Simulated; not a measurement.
# Changed inputs in constrained RPA: VS2 (1T sheet)

Aim: hold the target of a cRPA run on VS2 (1T sheet) and move one thing at a time.

Method: constrained RPA on LDA, plane waves, PAW.

Report form: the programs' logs are mostly left out.

## Step 1: The starting structure

The cell holds 3 atoms: 1 V and 2 S. Its edges and angles: a = 3.098 Å, b = 3.098 Å, c = 29.382 Å, α = 90.0°, β = 90.0°, γ = 120.0°. Vacuum lies along c.

The structure was relaxed with LDA. The structure was generated from a model, not taken from a measurement. The runs that relaxed it are not among those shown. The program's search for lower electronic states was switched off, so nothing shows that the state found is the lowest. The default PAW set here is soft_2. Its files were made with PBE. The Coulomb interaction is cut off across the vacuum.

## Step 2: Base: V t2g + anion p, bands v7 to c2, 6×6×1 mesh, medium accuracy

Constrained RPA screens the interaction with every transition except those inside the target bands, which a later many-body model would treat itself.

Input file input.yaml:

```yaml
crystal:
  lattice:
    - [0.0, 2.19068703, 2.19068703]
    - [2.19068703, -2.19068703, 0.0]
    - [16.96351674, 16.96351674, -16.96351674]
  atoms:
    - { symbol: V, position: [0.0, 0.0, 0.3197713847] }
    - { symbol: S, position: [0.3333333333, 0.6666666667, 0.3693915421] }
    - { symbol: S, position: [0.6666666667, 0.3333333333, 0.2701512273] }
  periodic: [true, true, false]
kpoints:
  mp_grid: { grid: [12, 12, 1] }
hamiltonian:
  xc: lda
scf:
  occupations: { method: gaussian, width: 0.08 }
  n_extra_bands: 19
  max_iter: 150
  lower_state_search: "off"
output:
  crpa:
    kmesh: [6, 6, 1]
    target_bands: [v7, c2]
    projections:
      - { species: V, l: d, shell: 3, orbitals: [dxz, dyz, dxy] }
      - { species: S, l: p, shell: 3 }
  local_orbitals:
    kmesh: [12, 12, 1]
    orbitals:
      - { species: V, l: d, shell: 3, orbitals: [dxz, dyz, dxy] }
      - { species: S, l: p, shell: 3 }
    window: { bands: [v7, c2] }
    seedname: lo
```

Started as:

```
$ dft run input.yaml --threads 8 --pin off --max-ram 14745MiB --backend cpu --events-out ev --progress --plain --runs-dir out
```

Run time: 80 s. Hardware: 8 threads of Arm Neoverse V2, shared host; peak memory 2.3 GiB.

This step gave:

| Quantity | Value |
| --- | --- |
| U | 5.047 eV |
| U prime (inter-orbital) | 4.059 eV |
| J | 0.4860 eV |
| bare V | 17.30 eV |
| bare J | 0.6226 eV |
| stated bound on U | 0.01799 eV |
| U over bare V | 0.2917 |
| electrons in the window | 13.00 |
| head of the constrained inverse dielectric matrix | 0.6692 |
| least eigenvalue of the projection's overlap | 0.3595 |
| target functions | 9 |
| bands in the sums | 30 |
| r.m.s. miss of the model bands | 0.001429 eV |
| width of the target bands | 8.192 eV |
| weight of the projected orbitals in the window | 0.9549 |

On the V t2g shell, screening brings the on-site interaction from 17.3 eV down to U = 5.05 eV.

## Step 3: Changed: 9×9×1 mesh

input.yaml: that of step 2 with these lines changed.

```diff
@@ -21,3 +21,3 @@
   crpa:
-    kmesh: [6, 6, 1]
+    kmesh: [9, 9, 1]
     target_bands: [v7, c2]
@@ -26,8 +26 @@
       - { species: S, l: p, shell: 3 }
-  local_orbitals:
-    kmesh: [12, 12, 1]
-    orbitals:
-      - { species: V, l: d, shell: 3, orbitals: [dxz, dyz, dxy] }
-      - { species: S, l: p, shell: 3 }
-    window: { bands: [v7, c2] }
-    seedname: lo
```

Run time: 5.4 min. Hardware: 8 threads; peak memory 2.5 GiB; 42 min of CPU time.

Numbers from this step:

```
U                                                 : 5.070 eV
U prime (inter-orbital)                           : 4.081 eV
J                                                 : 0.4869 eV
bare V                                            : 17.31 eV
bare J                                            : 0.6232 eV
stated bound on U                                 : 0.01817 eV
U over bare V                                     : 0.2929
electrons in the window                           : 13.00
head of the constrained inverse dielectric matrix : 0.6952
least eigenvalue of the projection's overlap      : 0.3595
target functions                                  : 9
bands in the sums                                 : 30
width of the target bands                         : 8.192 eV
weight of the projected orbitals in the window    : 0.9549
```

On the V t2g shell, screening brings the on-site interaction from 17.3 eV down to U = 5.07 eV.

## Step 4: Changed: accuracy low

input.yaml: that of step 3 with these lines changed.

```diff
@@ -21,3 +21,3 @@
   crpa:
-    kmesh: [9, 9, 1]
+    kmesh: [6, 6, 1]
     target_bands: [v7, c2]
@@ -26 +26,2 @@
       - { species: S, l: p, shell: 3 }
+    accuracy: low
```

Run time: 68 s. Hardware: 8 threads; peak memory 2.3 GiB.

This step gave:

- U: 5.024 eV
- U prime (inter-orbital): 4.039 eV
- J: 0.4847 eV
- bare V: 17.30 eV
- bare J: 0.6226 eV
- stated bound on U: 0.1040 eV
- U over bare V: 0.2904
- electrons in the window: 13.00
- head of the constrained inverse dielectric matrix: 0.6692
- least eigenvalue of the projection's overlap: 0.3595
- target functions: 9
- bands in the sums: 30
- width of the target bands: 8.192 eV
- weight of the projected orbitals in the window: 0.9549

On the V t2g shell, screening brings the on-site interaction from 17.3 eV down to U = 5.02 eV.

## Step 5: Changed: smooth pair densities

input.yaml: that of step 4 with these lines changed.

```diff
@@ -26,2 +26,2 @@
       - { species: S, l: p, shell: 3 }
-    accuracy: low
+    pair_densities: pseudo
```

Elapsed: 93 s, on 8 threads; peak memory 2.2 GiB.

This step gave:

```
U                                                 : 5.076 eV
U prime (inter-orbital)                           : 4.058 eV
J                                                 : 0.5014 eV
bare V                                            : 17.30 eV
bare J                                            : 0.6226 eV
stated bound on U                                 : 0.01072 eV
U over bare V                                     : 0.2934
electrons in the window                           : 13.00
head of the constrained inverse dielectric matrix : 0.6694
least eigenvalue of the projection's overlap      : 0.3595
target functions                                  : 9
bands in the sums                                 : 30
width of the target bands                         : 8.192 eV
weight of the projected orbitals in the window    : 0.9549
```

On the V t2g shell, screening brings the on-site interaction from 17.3 eV down to U = 5.08 eV.

## Step 6: Changed: orbitals of another atom

input.yaml: that of step 5 with these lines changed.

```diff
@@ -23,5 +23,2 @@
     target_bands: [v7, c2]
-    projections:
-      - { species: V, l: d, shell: 3, orbitals: [dxz, dyz, dxy] }
-      - { species: S, l: p, shell: 3 }
-    pair_densities: pseudo
+    projections: [{ species: S, l: p }]
```

Run time: 0.08 s. Hardware: 8 threads; peak memory 0.083 GiB.

The program refused the input before any cycle.

The program's message: “Error: invalid value for `output.crpa.projections`: 6 orbital(s) selected but the target window spans 9 band(s); name one orbital per band of it”

The fault put into this input: trial orbitals that do not match the target bands.

## Step 7: Changed: strain +1.5%

The cell differs from the one that the last finished run ended in (a 3.098 → 3.145 Å, b 3.098 → 3.145 Å).

input.yaml: that of step 6 with these lines changed.

```diff
@@ -2,4 +2,4 @@
   lattice:
-    - [0.0, 2.19068703, 2.19068703]
-    - [2.19068703, -2.19068703, 0.0]
+    - [0.0, 2.2235473354, 2.2235473354]
+    - [2.2235473354, -2.2235473354, 0.0]
     - [16.96351674, 16.96351674, -16.96351674]
@@ -23,2 +23,11 @@
     target_bands: [v7, c2]
-    projections: [{ species: S, l: p }]
+    projections:
+      - { species: V, l: d, shell: 3, orbitals: [dxz, dyz, dxy] }
+      - { species: S, l: p, shell: 3 }
+  local_orbitals:
+    kmesh: [12, 12, 1]
+    orbitals:
+      - { species: V, l: d, shell: 3, orbitals: [dxz, dyz, dxy] }
+      - { species: S, l: p, shell: 3 }
+    window: { bands: [v7, c2] }
+    seedname: lo
```

Run time: 86 s. Hardware: 8 threads; peak memory 2.4 GiB.

Numbers from this step:

```
U                                                 : 5.032 eV
U prime (inter-orbital)                           : 4.037 eV
J                                                 : 0.4901 eV
bare V                                            : 17.40 eV
bare J                                            : 0.6274 eV
stated bound on U                                 : 0.01808 eV
U over bare V                                     : 0.2893
electrons in the window                           : 13.00
head of the constrained inverse dielectric matrix : 0.6698
least eigenvalue of the projection's overlap      : 0.3674
target functions                                  : 9
bands in the sums                                 : 30
r.m.s. miss of the model bands                    : 0.001212 eV
width of the target bands                         : 7.853 eV
weight of the projected orbitals in the window    : 0.9560
```

On the V t2g shell, screening brings the on-site interaction from 17.4 eV down to U = 5.03 eV.

## Step 8: Changed: PBEsol

This step: constrained RPA on PBEsol, plane waves, PAW.

input.yaml, the sections that differ from step 7:

```yaml
crystal:
  lattice:
    - [0.0, 2.19068703, 2.19068703]
    - [2.19068703, -2.19068703, 0.0]
    - [16.96351674, 16.96351674, -16.96351674]
  atoms:
    - { symbol: V, position: [0.0, 0.0, 0.3197713847] }
    - { symbol: S, position: [0.3333333333, 0.6666666667, 0.3693915421] }
    - { symbol: S, position: [0.6666666667, 0.3333333333, 0.2701512273] }
  periodic: [true, true, false]
hamiltonian:
  xc: pbesol
output:
  crpa:
    kmesh: [6, 6, 1]
    target_bands: [v7, c2]
    projections:
      - { species: V, l: d, shell: 3, orbitals: [dxz, dyz, dxy] }
      - { species: S, l: p, shell: 3 }
# kpoints, scf: as in step 7
```

It took 79 s on 8 threads; peak memory 2.3 GiB.

Numbers from this step:

```yaml
u: 5.063 eV
u_prime_inter_orbital: 4.076 eV
j: 0.4852 eV
bare_v: 17.28 eV
bare_j: 0.6213 eV
stated_bound_on_u: 0.01788 eV
u_over_bare_v: 0.2931
electrons_in_the_window: 13
head_of_the_constrained_inverse_dielectric_matrix: 0.6712
least_eigenvalue_of_the_projection_s_overlap: 0.3604
target_functions: 9
bands_in_the_sums: 30
width_of_the_target_bands: 8.264 eV
weight_of_the_projected_orbitals_in_the_window: 0.9547
```

On the V t2g shell, screening brings the on-site interaction from 17.3 eV down to U = 5.06 eV.

## Step 9: Side by side

Times are wall times on 8 threads of Arm Neoverse V2, shared host, good to a factor of about two.

| run | bare V (eV) | U (eV) | J (eV) | bound on U (eV) | width (eV) | time |
| --- | --- | --- | --- | --- | --- | --- |
| target window | 17.30 | 5.047 | 0.486 | 0.0180 | 8.19 | 80 s |
| 9×9×1 mesh | 17.31 | 5.070 | 0.487 | 0.0182 | 8.19 | 5.4 min |
| accuracy low | 17.30 | 5.024 | 0.485 | 0.1040 | 8.19 | 68 s |
| smooth pair densities | 17.30 | 5.076 | 0.501 | 0.0107 | 8.19 | 93 s |
| strain +1.5% | 17.40 | 5.032 | 0.490 | 0.0181 | 7.85 | 86 s |
| PBEsol | 17.28 | 5.063 | 0.485 | 0.0179 | 8.26 | 79 s |

## Step 10: Results

- target window: U 5.05 eV, J 0.49 eV
- 9×9×1 mesh: U 5.07 eV, J 0.49 eV
- accuracy low: U 5.02 eV, J 0.48 eV
- smooth pair densities: U 5.08 eV, J 0.50 eV
- strain +1.5%: U 5.03 eV, J 0.49 eV
- PBEsol: U 5.06 eV, J 0.49 eV

In words: 9×9×1 mesh moves U by +0.02 eV (within the solver's bounds, for the mean over orbitals) at 4.1 times the time. Accuracy low moves U by −0.02 eV (within the solver's bounds, for the mean over orbitals). Smooth pair densities moves U by +0.03 eV. Strain +1.5% moves U by −0.01 eV (within the solver's bounds, for the mean over orbitals). PBEsol moves U by +0.02 eV (within the solver's bounds, for the mean over orbitals). The printed bound covers the solver alone, not the mesh. The parent state is non-magnetic and the interaction static (zero frequency); U depends on the window and the orbitals, so it belongs to this model alone. A window that holds the anion p bands defines a model with explicit ligands; its U belongs to that model and is not the U of DFT+U.

[Paths, hosts, dates, memory and timing lines, banners, echoed tables and standing remarks are left out of the program output.]

[Logs are printed without paths, hosts, clocks, repeated set-up lines and the standing remarks that a program may print on its own settings, such as how far it seeks lower states.]

[Runs of the session that timed out or met a known fault of the program may be left out.]

[Hosts, paths, dates, database ids (printed as entryN), source tags and the programs' standing remarks are cut or masked in the printed files.]
